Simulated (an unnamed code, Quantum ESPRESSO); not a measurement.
# GaN (001), rock salt: biaxial strain and the free axis

A thin film takes the in-plane lattice of its substrate and is free along the normal. How do the free axis and the stress follow the misfit? The strained cell has c along the film normal; unstrained it is a = 2.9853 Å, b = 2.9853 Å, c = 4.2218 Å, α = 90.00°, β = 90.00°, γ = 90.00°, with 4 atoms. The symmetry of the cell is held, so distortions that would lower it, which this phase may prefer, aren't tested.

Calculated with Quantum ESPRESSO 7.5, PBEsol, PseudoDojo 0.4.1 norm-conserving potentials, cutoff 1170 eV, Fermi–Dirac smearing 0.02 eV, k-mesh 9×9×7, no spin polarisation, no spin-orbit coupling.

Relaxed positions at 0 %:

```
atom       x       y       z
  Ga  0.0000  0.0000  0.0000
  Ga  0.5000  0.5000  0.5000
   N  0.0000  0.0000  0.5000
   N  0.5000  0.5000  0.0000
```

```
ε∥ (%)   a (Å)   c (Å)  ε⊥ (%)  σ (GPa, tension positive)
    −3  2.8957  4.3527   3.100                     −13.60
    −2  2.9256  4.3063   2.001                      −8.45
    −1  2.9554  4.2627   0.968                      −3.94
     0  2.9853  4.2218   0.000                       0.01
     1  3.0151  4.1828  −0.925                       3.41
     3  3.0748  4.1114  −2.615                       8.88
```

**Question.** Fit both responses and give the free strain and the stress at +2 %, a row left out above.

Least squares with y = y0 + y1 ε + y2 ε² (ε in %) gives ε⊥ = −0.005 + (−0.9513) ε + (0.0273) ε² and σ = 0.01 + (3.734) ε + (−0.263) ε² GPa. The linear terms put the ratio of free to applied strain at −0.951 and the biaxial modulus at 373 GPa.

At +2 % the free strain comes out as −1.798 %. The run itself gives −1.792 %, so the estimate misses by 0.006 %; the fitted rows themselves lie up to 0.006 % off the law.

The stress comes out as 6.43 GPa. The run itself gives 6.36 GPa, so the estimate misses by 0.07 GPa; the fitted rows themselves lie up to 0.07 GPa off the law.

For a cubic crystal strained in (001), ε⊥/ε∥ = −R with R = 2C12/C11, the modulus is C11 + C12 − 2C12²/C11 = C11(1 + R/2 − R²/2), so C11 = 365 GPa and C12 = 174 GPa.

The negative ε² term means that the crystal stiffens in compression and softens in tension.

The same fit over all rows at other levels or in other programs gives the strain ratio = −0.941 with PBEsol (Quantum ESPRESSO, GBRV) and −0.946 with PBEsol (unnamed code).

Wall times in the study that this comes from, which may hold more runs than are used here (PBEsol, GaN), on shared hosts:

| program | run | atoms | k-mesh | cutoff | hardware | runs | wall time |
| --- | --- | --- | --- | --- | --- | --- | --- |
| unnamed code | cell relaxation | 2 | 11×11×11 | 600 eV | 8 threads of Arm Neoverse V1 | 1 | 1.6 s |
| unnamed code | cell relaxation and bands | 4 | 9×9×7 | 600 eV | 8 threads of Arm Neoverse V1 | 7 | 2.8 to 5.4 s each |

[Logs are printed without paths, hosts, clocks, repeated set-up lines and the standing remarks that a program may print on its own settings, such as how far it seeks lower states.]
